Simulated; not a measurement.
**AlPt3N (built on the sites of a database entry of InNi3N): a soft mode frozen in**

Which phase does AlPt3N (built on the sites of a database entry of InNi3N) fall into along its unstable mode, and how much energy does it gain?

Method: DFT RPBE, scalar-relativistic, plane waves, PAW.

The structure was built from a prototype and need not be the compound's stable phase.

### 1. Starting point

Symmetry: Pm-3m, No. 221, cubic system. The conventional cell has a = 4.209 Å, b = 4.209 Å, c = 4.209 Å, α = 90.00°, β = 90.00°, γ = 90.00°. Al has 12 Pt at 2.98 Å nearest. Nearest to Pt lie 2 N at 2.10 Å. Nearest to N lie 6 Pt at 2.10 Å. Farther neighbours and most contacts between anions are not listed.

### 2. Response at finite wavevector

The cell comes from relaxations at this level that are not shown. Stability and thermal properties need the whole zone. Linear response on a 4×4×4 q mesh gives force constants as far as a supercell of that size would.

input.yaml reads:

```yaml
crystal:
  lattice:
    - [4.2086436197, 0.0, 0.0]
    - [0.0, 4.2086436197, 0.0]
    - [0.0, 0.0, 4.2086436197]
  atoms:
    - { symbol: Al, position: [0.0, 0.0, 0.0] }
    - { symbol: Pt, position: [0.5, 0.5, 0.0] }
    - { symbol: Pt, position: [0.5, 0.0, 0.5] }
    - { symbol: Pt, position: [0.0, 0.5, 0.5] }
    - { symbol: "N", position: [0.5, 0.5, 0.5] }
kpoints:
  mp_grid: { grid: [8, 8, 8] }
hamiltonian:
  xc: rpbe
scf:
  occupations: { method: methfessel_paxton, width: 0.2 }
output:
  eigenvalues: true
phonons:
  method: dfpt
  qmesh: [4, 4, 4]
  temperatures: { t_max: 1000, t_step: 50 }
  qpath:
    path:
      - [[0.0, 0.0, 0.0], [0.0, 0.5, 0.0], [0.5, 0.5, 0.0], [0.0, 0.0, 0.0], [0.5, 0.5, 0.5], [0.0, 0.5, 0.0]]
      - [[0.5, 0.5, 0.5], [0.5, 0.5, 0.0]]
    npoints: 10
```

Run with:

```sh
> dft run input.yaml --threads 8 --pin off --max-ram 14336MiB --backend cpu --events-out ev --progress --plain --runs-dir out
```

Numbers of over 12 decimals in the logs are rounded to 6 here.

The program printed:

```text
Engine: dft, aarch64-unknown-linux-gnu
Pseudopotentials: kind: paw
Pseudopotential: Al, paw, valence charge 3, recommended cutoff 420 eV (normal), Al.paw
Pseudopotential: Pt, paw, valence charge 18, recommended cutoff 420 eV (normal), Pt.paw
Pseudopotential: N, paw, valence charge 5, recommended cutoff 420 eV (normal), N.paw
Functional definition: RPBE
  parameter kappa = 0.804
  parameter beta = 0.066725
  exchange = rpbe_x(kappa = kappa, mu = beta*pi^2/3)
  correlation = pbe_c(beta = beta)
Crystal: 5 atoms, lattice volume = 74.546 Å³
Basis set: ecut = 420 eV, 1419 PW (Γ), exchange–correlation on 60×60×60 points (8 copies of the dense FFT grid, shifted against one another)
Bands: 38, of which v1, the nominal top of the filled ones, is band 31 counted from 1 (30 counted from 0)
Symmetry: 48 space group operations
k-points: 35 of 512
Non-local potential: Al, projectors of the file, l = 0: 2, l = 1: 2, l = 2: 1
Non-local potential: Pt, projectors of the file, l = 0: 3, l = 1: 2, l = 2: 2, l = 3: 1
Non-local potential: N, projectors of the file, l = 0: 2, l = 1: 2, l = 2: 1
PAW form: soft (Blöchl's): semilocal exchange-correlation on the pseudo side does not see the compensation charge
PAW frozen core: Al, regenerated for the run's functional, and the local potential with it (the file was generated under x = pbe(κ = 0.804, μ = 0.219515), c = pbe(β = 0.066725))
PAW frozen core: Pt, regenerated for the run's functional, and the local potential with it (the file was generated under x = pbe(κ = 0.804, μ = 0.219515), c = pbe(β = 0.066725))
PAW frozen core: N, regenerated for the run's functional, and the local potential with it (the file was generated under x = pbe(κ = 0.804, μ = 0.219515), c = pbe(β = 0.066725))
PAW one-centre angular grid: Al, 110 points (default); XC on 64 Gauss nodes
PAW one-centre angular grid: Pt, 590 points (default); XC on 64 Gauss nodes
PAW one-centre angular grid: N, 110 points (default); XC on 64 Gauss nodes
Initial density: superposition of atomic densities (neutral atoms: chi_scale 0, normalization atom), corrected by the library's trained network
Initial wavefunctions: pseudopotential atomic-orbital guess
Functional: x = rpbe, c = pbe(β = 0.066725)
SCF iter   1: F=—  HF=-38534.590149 eV  |F-HF|=—  |Δ(HF+E_count)|=         —  Δρ=1.18e-2  dr2=1.34e-1  ethr=1.77e-3  ⟨swp⟩=5.3  Hψ=4622  notcnv=0
preconditioner: auto → Kerker (q_TF=auto, 2.646 Å⁻¹)  [metal: Δε(μ)=0.060 eV  Ē_g=8.046 eV  σ=0.200 eV  W_gap=0.24  n_scr=26 (ndim 8)  ℏωp=26.5 eV  f_vac=0.000  D(μ)=1.99/eV (n_scr^D=18)]
SCF iter   2: F=—  HF=-38534.571293 eV  |F-HF|=—  |Δ(HF+E_count)|=   1.89e-2  S|Δr|=    0.00e0  Δρ=6.19e-3  dr2=4.36e-2  ethr=2.17e-4  ⟨swp⟩=1.0  Hψ=1610  notcnv=0
SCF iter   3: F=—  HF=-38534.561945 eV  |F-HF|=—  |Δ(HF+E_count)|=   9.35e-3  S|Δr|=    0.00e0  Δρ=1.26e-3  dr2=2.98e-3  ethr=7.04e-5  ⟨swp⟩=2.1  Hψ=1667  notcnv=0
SCF iter   4: F=—  HF=-38534.560841 eV  |F-HF|=—  |Δ(HF+E_count)|=   1.10e-3  S|Δr|=    0.00e0  Δρ=3.53e-4  dr2=1.09e-4  ethr=4.80e-6  ⟨swp⟩=2.0  Hψ=1663  notcnv=0
SCF iter   5: F=—  HF=-38534.560800 eV  |F-HF|=—  |Δ(HF+E_count)|=   4.14e-5  S|Δr|=    0.00e0  Δρ=5.98e-5  dr2=3.24e-6  ethr=1.76e-7  ⟨swp⟩=2.0  Hψ=1751  notcnv=0
SCF iter   6: F=—  HF=-38534.560793 eV  |F-HF|=—  |Δ(HF+E_count)|=   6.36e-6  S|Δr|=    0.00e0  Δρ=1.33e-5  dr2=1.31e-7  ethr=5.23e-9  ⟨swp⟩=2.5  Hψ=1937  notcnv=0
SCF iter   7: F=—  HF=-38534.560793 eV  |F-HF|=—  |Δ(HF+E_count)|=   2.31e-9  S|Δr|=    0.00e0  Δρ=2.66e-6  dr2=5.41e-9  ethr=2.11e-10  ⟨swp⟩=2.2  Hψ=1952  notcnv=0
SCF iter   8: F=—  HF=-38534.560793 eV  |F-HF|=—  |Δ(HF+E_count)|=  6.84e-10  S|Δr|=    0.00e0  Δρ=6.17e-7  dr2=2.67e-10  ethr=8.73e-12  ⟨swp⟩=2.0  Hψ=1694  notcnv=0
SCF iter   9: F=—  HF=-38534.560793 eV  |F-HF|=—  |Δ(HF+E_count)|=  4.37e-11  S|Δr|=    0.00e0  Δρ=1.38e-7  dr2=1.81e-11  ethr=1.00e-12  ⟨swp⟩=2.0  Hψ=2020  notcnv=0
SCF iter  10: F=-38534.560793 eV  HF=-38534.560793 eV  |F-HF|=7.28e-12  |Δ(HF+E_count)|=    0.00e0  S|Δr|=    0.00e0  Δρ=3.13e-8  dr2=7.58e-13  ethr=1.00e-12  ⟨swp⟩=8.7  Hψ=5453  notcnv=0
SCF 1 converged in 10 iterations: F = -38534.560793 eV  dr2 = 7.58e-13
  greatest PAW one-centre occupation: 1.000 electrons in one spin orbital (limit 2), on the Pt atom at site 3 (counted from 0), in its partial waves of l = 0
Initial density: read from a saved state, or passed on in memory by an earlier SCF of this step, an earlier step, the calling program or the single point that the run made first
iter 1 solved again at ethr=7.59e-8 eV; its pass at ethr=3.10e-3 eV (dr2=4.70e-5 eV) is discarded
SCF iter   1: F=—  HF=-38534.560796 eV  |F-HF|=—  |Δ(HF+E_count)|=         —  Δρ=5.36e-7  dr2=1.82e-10  ethr=7.59e-8  ⟨swp⟩=3.0  Hψ=7794  notcnv=0
eigensolver tolerance schedule: the retry pair's looser diagonalisation over-reported the residual by 258342.31 of it (diagonalisation noise at an unbounded share of the residual, at the tolerance the schedule requests for it); recorded, not acted on — ethr = c·dr2/N_el stays at c = 1.0e-1
preconditioner: auto → Kerker (q_TF=auto, 2.646 Å⁻¹)  [metal: Δε(μ)=0.009 eV  Ē_g=7.998 eV  σ=0.200 eV  W_gap=0.04  n_scr=26 (ndim 8)  ℏωp=26.5 eV  f_vac=0.000  D(μ)=2.30/eV (n_scr^D=18)]
SCF iter   2: F=—  HF=-38534.560793 eV  |F-HF|=—  |Δ(HF+E_count)|=   2.85e-6  S|Δr|=    0.00e0  Δρ=2.77e-7  dr2=4.02e-11  ethr=1.00e-12  ⟨swp⟩=3.1  Hψ=3353  notcnv=0
SCF iter   3: F=—  HF=-38534.560793 eV  |F-HF|=—  |Δ(HF+E_count)|=    0.00e0  S|Δr|=    0.00e0  Δρ=1.81e-7  dr2=1.71e-11  ethr=1.00e-12  ⟨swp⟩=3.3  Hψ=3107  notcnv=0
SCF iter   4: F=-38534.560793 eV  HF=-38534.560793 eV  |F-HF|=7.28e-12  |Δ(HF+E_count)|=  1.46e-11  S|Δr|=    0.00e0  Δρ=6.33e-8  dr2=2.19e-12  ethr=1.00e-12  ⟨swp⟩=2.0  Hψ=2559  notcnv=0
SCF 2 converged in 4 iterations: F = -38534.560793 eV  dr2 = 2.19e-12
  greatest PAW one-centre occupation: 1.000 electrons in one spin orbital (limit 2), on the Pt atom at site 2 (counted from 0), in its partial waves of l = 0
phonons: the bands overlap, so this run is a metal and interpolates without the dipole-dipole term. If the crystal is really an insulator or semiconductor, its LO-TO splitting is missing
NSCF: frozen V_eff on 35 k-points
NSCF: frozen V_eff on 125 k-points
DFPT response loops at q = (0, 0, 0) (fractional): preconditioner auto → Kerker (q_TF=auto, 2.646 Å⁻¹) (partly filled bands, converged f_vac=0.000); β = 1.00, the filter's whole step (`scf.mixing.beta` (0.50) is not read by the response loops under this deck's `scf.mixing.preconditioner`; to damp them name `kerker` or `kerker_dos`, under which they read `scf.mixing.beta`, and type it under 1.00, their step now; both keys bind the ground state too); Broyden in place of MSR1
NSCF: frozen V_eff on 400 k-points
DFPT response loops at q = (0, 0, 0.25) (fractional): mixed as the last ones told, above
NSCF: frozen V_eff on 250 k-points
DFPT response loops at q = (0, 0, -0.5) (fractional): mixed as the last ones told, above
NSCF: frozen V_eff on 640 k-points
DFPT response loops at q = (0, 0.25, 0.25) (fractional): mixed as the last ones told, above
NSCF: frozen V_eff on 400 k-points
DFPT response loops at q = (0, 0.25, -0.5) (fractional): mixed as the last ones told, above
NSCF: frozen V_eff on 250 k-points
DFPT response loops at q = (0, -0.5, -0.5) (fractional): mixed as the last ones told, above
NSCF: frozen V_eff on 1024 k-points
DFPT response loops at q = (0.25, 0.25, 0.25) (fractional): mixed as the last ones told, above
NSCF: frozen V_eff on 640 k-points
DFPT response loops at q = (0.25, 0.25, -0.5) (fractional): mixed as the last ones told, above
NSCF: frozen V_eff on 400 k-points
DFPT response loops at q = (0.25, -0.5, -0.5) (fractional): mixed as the last ones told, above
NSCF: frozen V_eff on 250 k-points
DFPT response loops at q = (-0.5, -0.5, -0.5) (fractional): mixed as the last ones told, above
SCF converged after 10 iterations
Stability not checked: this state was not tested for a lower state beside it, because cold or Methfessel-Paxton smearing, or corrected tetrahedra, fill the levels in a way that the test cannot read (fill_not_monotonic; see scf.lower_state_search)
Free energy (F): -38534.560793 eV
Harris-Foulkes:  -38534.560793 eV  (|F-HF|=7.28e-12)
Internal energy: -38534.564823 eV  (E = F + TS)
E sigma→0 (E₀):  -38534.561801 eV
Entropy (-TS):   0.004029 eV (0.806 meV/atom)
Fermi energy:    17.156097 eV
--- Per-component energies (eV) ---
  E_band       = -656.477069
  E_kinetic    = 2066.612846
  E_local      = -6712.338255  (includes V_loc(G=0)·N_el)
  E_nonlocal   = 654.710634
  E_hartree    = 2614.765977
  E_xc         = -883.352198
  E_vxc        = -1009.861124  (∫ρ·V_xc dr)
  E_paw        = -29001.949857  (= ΣΔE_a)
  E_vpaw       = -885.133882  (= ΣTr[D̂ρ^β])
  E_aug_tail   = 0.000732  (compensation charges beyond the density's cutoff)
  E_ewald      = -7272.867186
  E_core_change = -0.147516  (= ΣΔE_core)
  E_smearing   = 0.004029  (= −TS)
  E_closure    = -0.000000  (closes the sum)
  Σ components = -38534.560793   (vs F -38534.560793, Δ=0.00e0)
--- Band table (eV; the first three rows and the last of 35) ---
  k-point 0: bands = [... 27 lower, 16.3705, 16.4006, 16.4006, 16.4006, 17.9790, 17.9790, 17.9790, 18.4345, ... 3 higher]
  k-point 1: bands = [... 27 lower, 16.2471, 16.3249, 16.3249, 16.4009, 17.6208, 18.2945, 18.2945, 18.5615, ... 3 higher]
  k-point 2: bands = [... 27 lower, 15.8916, 16.1711, 16.1711, 16.4016, 17.5610, 18.5789, 19.0912, 19.0912, ... 3 higher]
  k-point 34: bands = [... 27 lower, 15.0251, 16.2060, 16.2060, 16.2060, 17.9177, 17.9177, 17.9177, 18.4578, ... 3 higher]
--- Phonons (Γ-DFPT): 4 representative perturbations + reference (Σ response iterations 14) ---
  ASR residual: 5.603e-5 → 0.000e0 eV/Å²; symmetrization residual: 4.174e-6 eV/Å²
  ASR residual per site (eV/Å²): 3.48e-5 2.54e-5 2.54e-5 2.54e-5 5.60e-5
  Γ frequencies (cm⁻¹): -139.68 -139.68 -139.68 -96.30 -96.30 -96.30 0.00 0.00 0.00 61.61 61.61 61.61 271.18 271.18 271.18
--- Phonons (arbitrary-q DFPT): 10 irreducible q on the 4×4×4 mesh ---
  q = [0.0000, 0.0000, 0.0000] (star 1, of the zone-centre solve; hermiticity 5.94e-7, symmetrization 9.29e-13): -139.68 -139.68 -139.68 -96.30 -96.30 -96.30 -0.00 -0.00 0.00 61.61 61.61 61.61 271.18 271.18 271.18
  q = [0.0000, 0.0000, 0.2500] (star 6, 9 solved perturbations in 1560 linear systems a pass and spin channel, the states on 200 of 512 k-point pairs; hermiticity 6.47e-7, symmetrization 3.27e-13): -126.50 -126.50 -86.06 -86.06 -84.67 -34.61 -22.49 -22.49 62.55 62.55 99.22 125.07 279.74 279.74 400.61
  q = [0.0000, 0.0000, -0.5000] (star 3, 9 solved perturbations in 975 linear systems a pass and spin channel, the states on 125 of 512 k-point pairs; hermiticity 5.89e-7, symmetrization 1.13e-12): -105.66 -105.66 -83.36 -69.51 -69.51 -32.25 -32.25 46.42 62.97 62.97 139.09 158.71 290.00 290.00 513.28
  q = [0.0000, 0.2500, 0.2500] (star 12, 9 solved perturbations in 2460 linear systems a pass and spin channel, the states on 320 of 512 k-point pairs; hermiticity 6.41e-7, symmetrization 1.91e-13): -109.18 -88.86 -83.94 -69.73 -68.87 -39.43 11.49 54.52 69.74 106.63 109.37 142.04 288.61 394.83 395.49
  q = [0.0000, 0.2500, -0.5000] (star 12, 15 solved perturbations on 200 of 512 k-point pairs; hermiticity 5.86e-7, symmetrization 4.71e-14): -93.84 -81.80 -67.77 -65.50 -53.05 -52.71 64.46 76.89 79.52 88.51 125.62 158.63 299.51 385.07 503.08
  q = [0.0000, -0.5000, -0.5000] (star 3, 9 solved perturbations in 975 linear systems a pass and spin channel, the states on 125 of 512 k-point pairs; hermiticity 4.70e-7, symmetrization 1.41e-13): -73.48 -67.66 -67.66 -67.55 -66.97 -66.97 81.11 85.84 86.35 86.35 119.34 161.79 307.96 491.96 491.96
  q = [0.2500, 0.2500, 0.2500] (star 8, 4 solved perturbations in 1376 linear systems a pass and spin channel, the states on 512 of 512 k-point pairs; hermiticity 3.19e-7, symmetrization 5.15e-13): -93.08 -84.51 -84.51 -49.80 -49.80 18.31 57.83 57.83 98.14 98.14 116.30 155.98 383.50 383.50 394.66
  q = [0.2500, 0.2500, -0.5000] (star 12, 9 solved perturbations in 2460 linear systems a pass and spin channel, the states on 320 of 512 k-point pairs; hermiticity 3.11e-7, symmetrization 5.49e-13): -86.78 -82.33 -63.30 -25.75 -25.65 59.84 67.96 84.67 85.80 88.49 111.48 165.96 372.70 384.35 497.67
  q = [0.2500, -0.5000, -0.5000] (star 6, 9 solved perturbations in 1560 linear systems a pass and spin channel, the states on 200 of 512 k-point pairs; hermiticity 4.00e-7, symmetrization 1.52e-13): -73.02 -73.02 -66.71 32.29 32.29 48.73 70.29 70.29 86.17 89.53 119.37 176.79 380.58 492.83 492.83
  q = [-0.5000, -0.5000, -0.5000] (star 1, 4 solved perturbations in 350 linear systems a pass and spin channel, the states on 125 of 512 k-point pairs; hermiticity 3.53e-7, symmetrization 1.40e-12): -65.74 -65.74 -65.74 -27.91 -27.91 -27.91 83.84 83.84 83.84 120.36 120.36 190.16 489.36 489.36 489.36
  sum rule: each row above includes the acoustic sum rule's correction from the zone centre's row sums; it moved no ω² by more than (1.04 cm⁻¹)²
  mesh force constants: q→R imaginary residual 5.76e-19; ASR residual 5.603e-5 → 0.000e0 eV/Å²; symmetrization residual 1.599e-14 eV/Å²
  interpolated dispersion: 62 rows × 15 modes
  density of states and harmonic sums: on the 16×16×16 q-mesh, interpolated from the force constants of a 4×4×4 supercell (no non-analytic term)
  largest difference from the sums on the solved wave vectors: F 4.08e-2 eV, S 5.29e-5 and C_V 1.44e-5 eV/K
  zero-point energy: 0.107808 eV/cell   skipped modes (ω ≤ 0): 931, of them read as no rigid motion or as one in doubt: 928 (5.546e0 modes/cell left out, lowest -139.68 cm⁻¹)   left out of the sums: 3.70e-1 of the cell's modes: C_V's classical limit lies that fraction below 3 k_B per atom; for a crystal, a wire or a layer, F and S can be off by more, and a phonons.interpolated_qmesh denser along its periods is the remedy for the sampling
```

Run time: 8.5 min. Hardware: 8 threads of Arm Neoverse V2, shared host; peak memory 3.2 GiB; 65 min of CPU time.

The column dr2 measures how far the density is from self-consistency, as an energy; F and HF (Harris–Foulkes) agree once it is small.

This step gave:

- volume per atom: 14.91 Å³
- gap on the k-mesh: 0 eV
- sum-rule residual before enforcement: 5.60e-5 eV/Å²
- lowest frequency on the path: -139.7 cm⁻¹
- point group: m-3m
- highest frequency on the path or at a solved wavevector: 513.3 cm⁻¹
- highest optical mode at the zone centre (no LO-TO term): 271.2 cm⁻¹
- lowest optical zone-centre mode: -139.7 cm⁻¹
- lowest mode on the q mesh (acoustic modes at Γ apart): -139.7 cm⁻¹

Frequencies (cm⁻¹) solved at each irreducible wavevector; negative means imaginary. Frequencies by wavevector, by row:

```tsv
q in reciprocal lattice units	star	mode 1	mode 2	mode 3	mode 4	mode 13	mode 14	mode 15
0 0 0	1	-139.7	-139.7	-139.7	-96.3	271.2	271.2	271.2
0 0 0.25	6	-126.5	-126.5	-86.1	-86.1	279.7	279.7	400.6
0 0 -0.5	3	-105.7	-105.7	-83.4	-69.5	290	290	513.3
0 0.25 0.25	12	-109.2	-88.9	-83.9	-69.7	288.6	394.8	395.5
0 0.25 -0.5	12	-93.8	-81.8	-67.8	-65.5	299.5	385.1	503.1
0 -0.5 -0.5	3	-73.5	-67.7	-67.7	-67.5	308	492	492
0.25 0.25 0.25	8	-93.1	-84.5	-84.5	-49.8	383.5	383.5	394.7
0.25 0.25 -0.5	12	-86.8	-82.3	-63.3	-25.8	372.7	384.4	497.7
0.25 -0.5 -0.5	6	-73	-73	-66.7	32.3	380.6	492.8	492.8
-0.5 -0.5 -0.5	1	-65.7	-65.7	-65.7	-27.9	489.4	489.4	489.4
```

Interpolated from a 4×4×4 q mesh. The phonon branches at the labelled points (cm⁻¹):

```tsv
point	branch 1	branch 2	branch 3	branch 4	branch 12	branch 13	branch 14	branch 15
Γ	-140	-140	-140	-96	62	271	271	271
halfway	-126	-126	-86	-86	125	280	280	401
X	-106	-106	-83	-70	159	290	290	513
halfway	-94	-82	-68	-66	159	300	385	503
M	-74	-68	-68	-68	162	308	492	492
halfway	-109	-89	-84	-70	142	289	395	396
Γ	-140	-140	-140	-96	62	271	271	271
halfway	-93	-84	-84	-50	156	384	384	395
R	-66	-66	-66	-28	190	489	489	489
halfway	-87	-82	-63	-26	166	373	384	498
X	-106	-106	-83	-70	159	290	290	513
jump to R	-66	-66	-66	-28	190	489	489	489
halfway	-73	-73	-67	32	177	381	493	493
M	-74	-68	-68	-68	162	308	492	492
```

Symmetry leaves 10 wavevectors to solve. The lowest mode among them, the acoustic zeros apart, lies at Γ and is imaginary, 139.7i cm⁻¹, so the energy falls along it.

### 3. The mode frozen in, largest atomic shift 0 Å

The mode followed lies at Γ with frequency 139.7i cm⁻¹ and is 3-fold degenerate, the softest among the wavevectors solved. At small amplitude the distorted cell has space group no. 38 by a symmetry search on the positions. The undistorted cell that holds it gives the zero of energy on the same k mesh.

input.yaml, the sections that differ from step 2:

```yaml
output:
  forces: true
  stress: true
  eigenvalues: true
# crystal, kpoints, hamiltonian, scf: as in step 2
# phonons: removed
```

The program printed:

```text
[...]
Crystal: 5 atoms, lattice volume = 74.546 Å³
Basis set: ecut = 420 eV, 1419 PW (Γ), exchange–correlation on 60×60×60 points (8 copies of the dense FFT grid, shifted against one another)
Bands: 38, of which v1, the nominal top of the filled ones, is band 31 counted from 1 (30 counted from 0)
Symmetry: 48 space group operations
[...]
k-points: 35 of 512
[...]
k-point 0: bands = [... 27 lower, 16.3705, 16.4006, 16.4006, 16.4006, 17.9790, 17.9790, 17.9790, 18.4345, ... 3 higher]
  k-point 1: bands = [... 27 lower, 16.2471, 16.3249, 16.3249, 16.4009, 17.6208, 18.2945, 18.2945, 18.5615, ... 3 higher]
  k-point 2: bands = [... 27 lower, 15.8916, 16.1711, 16.1711, 16.4016, 17.5610, 18.5789, 19.0912, 19.0912, ... 3 higher]
  k-point 34: bands = [... 27 lower, 15.0251, 16.2060, 16.2060, 16.2060, 17.9177, 17.9177, 17.9177, 18.4578, ... 3 higher]
[key lines of the parts left out:]
SCF converged after 7 iterations
Free energy (F): -38534.560793 eV
Fermi energy:    17.156105 eV
P = ⅓ Tr σ = -0.0003 GPa (-0.003 kbar)
```

It took 0.78 s on 8 threads; peak memory 0.46 GiB.

This step gave:

* pressure: -2.79e-4 GPa
* energy from the undistorted cell: 0 meV/atom

The run ends at a pressure of 0.00 GPa.

### 4. The mode frozen in, largest atomic shift 0.14 Å

The atoms are moved along the unstable eigenvector, the largest shift by 0.14 Å, with the cell fixed.

input.yaml, the sections that differ from step 3:

```yaml
crystal:
  lattice:
    - [4.2086436197, 0.0, 0.0]
    - [0.0, 4.2086436197, 0.0]
    - [0.0, 0.0, 4.2086436197]
  atoms:
    - { symbol: Al, position: [0.0, -0.0208716821, -0.0208716821] }
    - { symbol: Pt, position: [0.5, 0.5043190332, -0.004062498] }
    - { symbol: Pt, position: [0.5, -0.004062498, 0.5043190332] }
    - { symbol: Pt, position: [0.0, 0.5043190332, 0.5043190332] }
    - { symbol: "N", position: [0.5, 0.476478182, 0.476478182] }
# kpoints, hamiltonian, scf, output: as in step 3
```

The program printed:

```text
[...]
Crystal: 5 atoms, lattice volume = 74.546 Å³
Basis set: ecut = 420 eV, 1419 PW (Γ), exchange–correlation on 60×60×60 points (8 copies of the dense FFT grid, shifted against one another)
Bands: 38, of which v1, the nominal top of the filled ones, is band 31 counted from 1 (30 counted from 0)
Symmetry: 4 space group operations
[...]
k-points: 105 of 512 (time reversal used)
[...]
k-point 0: bands = [... 27 lower, 16.3481, 16.3640, 16.3651, 16.3814, 18.0417, 18.0490, 18.0664, 18.3681, ... 3 higher]
  k-point 1: bands = [... 27 lower, 16.2238, 16.3098, 16.3117, 16.3837, 17.6930, 18.3352, 18.3668, 18.5270, ... 3 higher]
  k-point 2: bands = [... 27 lower, 15.8611, 16.2018, 16.2102, 16.3851, 17.6252, 18.5245, 19.1405, 19.1605, ... 3 higher]
  k-point 104: bands = [... 27 lower, 15.0207, 16.1801, 16.1827, 16.1848, 17.8301, 17.8642, 17.8680, 18.4488, ... 3 higher]
[key lines of the parts left out:]
SCF converged after 7 iterations
Free energy (F): -38534.585136 eV
Fermi energy:    17.156553 eV
P = ⅓ Tr σ = 0.6902 GPa (6.902 kbar)
```

Run time: 2.7 s. Hardware: 8 threads; peak memory 0.52 GiB.

Numbers from this step:

* pressure: 0.6902 GPa
* energy from the undistorted cell: -4.918 meV/atom

The energy, extrapolated to zero smearing, is -4.92 meV/atom against the undistorted cell.

The run ends at a pressure of 0.69 GPa, with forces up to 0.37 eV/Å.

[end of part 1 of 3]

[Logs are printed without paths, hosts, clocks, repeated set-up lines and the standing remarks that a program may print on its own settings, such as how far it seeks lower states.]

[Hosts, paths, dates, database ids (printed as entryN), source tags and the programs' standing remarks are cut or masked in the printed files.]
